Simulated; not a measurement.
Computed results, one entry a study.

**Zr2CF2 monolayer: the cell at rest**

The cell holds 5 atoms: 1 C, 2 Zr and 2 F. Cell: a = 3.304 Å, b = 3.304 Å, c = 33.200 Å, α = 90.0°, β = 90.0°, γ = 120.0°. Vacuum lies along c.

```xyz
5
Lattice="3.3040 0.0000 0.0000 -1.6520 2.8614 0.0000 0.0000 0.0000 33.2000" Properties=species:S:1:pos:R:3
C     0.0000    0.0000   10.0000
Zr    0.0000    1.9076   11.2307
Zr    1.6520    0.9538    8.7693
F     1.6520    0.9538   12.5624
F     0.0000    1.9076    7.4376
```

| Property | Result |
| --- | --- |
| method | DFT PBE, scalar-relativistic, plane waves, PAW |
| program | unnamed code |
| settings of one run | cutoff 420 eV, 12×12×1 k-mesh, Methfessel-Paxton occupations, smearing width 0.15 eV |
| cost | 4 runs, 41 s in all on 8 threads of Intel Xeon 6975P-C (Granite Rapids), shared host (the runs of this entry) |
| notes | Values taken over the cell’s volume include its vacuum. The program’s warnings: xc potential rough in thin density. The starting cell was built on a prototype and not taken from a measurement. |
| space group after relaxation (within 0.01 Å) | P-3m1 |
| lattice constant a | 3.304 Å |
| lattice constant b | 3.304 Å |
| area per atom | 1.89 Å² |

The largest force component left is 0.061 meV/Å, within the tolerances set. The relaxation keeps the symmetry of its start, so it says nothing on stability against lower symmetry.

### TiO2 monolayer (2H): relaxing the cell for a phonon run

The cell holds 3 atoms: 1 Ti and 2 O. Cell: a = 2.824 Å, b = 2.824 Å, c = 28.700 Å, α = 90.0°, β = 90.0°, γ = 120.0°. Vacuum lies along c.

```xyz
3
Lattice="2.8240 0.0000 0.0000 -1.4120 2.4457 0.0000 0.0000 0.0000 28.7000" Properties=species:S:1:pos:R:3
Ti    0.0000    1.6304   10.0000
O     1.4120    0.8152   11.1102
O     1.4120    0.8152    8.8898
```

* method: DFT LDA, scalar-relativistic, plane waves, PAW
* program: unnamed code
* settings of one run: cutoff 420 eV, 12×12×1 k-mesh, fixed occupations
* cost: 4 runs, 21 s in all on 8 threads of Intel Xeon 6975P-C (Granite Rapids), shared host (the runs of this entry)
* notes: Values taken over the cell’s volume include its vacuum. The program’s warnings: xc potential rough in thin density. The starting cell was built on a prototype and not taken from a measurement.
* space group after relaxation (within 0.01 Å): P-6m2
* lattice constant a: 2.824 Å
* lattice constant b: 2.824 Å
* area per atom: 2.30 Å²
* gap on the k-mesh: 1.18 eV

The largest force component left is 0.21 meV/Å, within the tolerances set. The relaxation keeps the symmetry of its start, so it says nothing on stability against lower symmetry.

[Logs are printed without paths, hosts, clocks, repeated set-up lines and the standing remarks that a program may print on its own settings, such as how far it seeks lower states.]

[Hosts, paths, dates, database ids (printed as entryN), source tags and the programs' standing remarks are cut or masked in the printed files.]
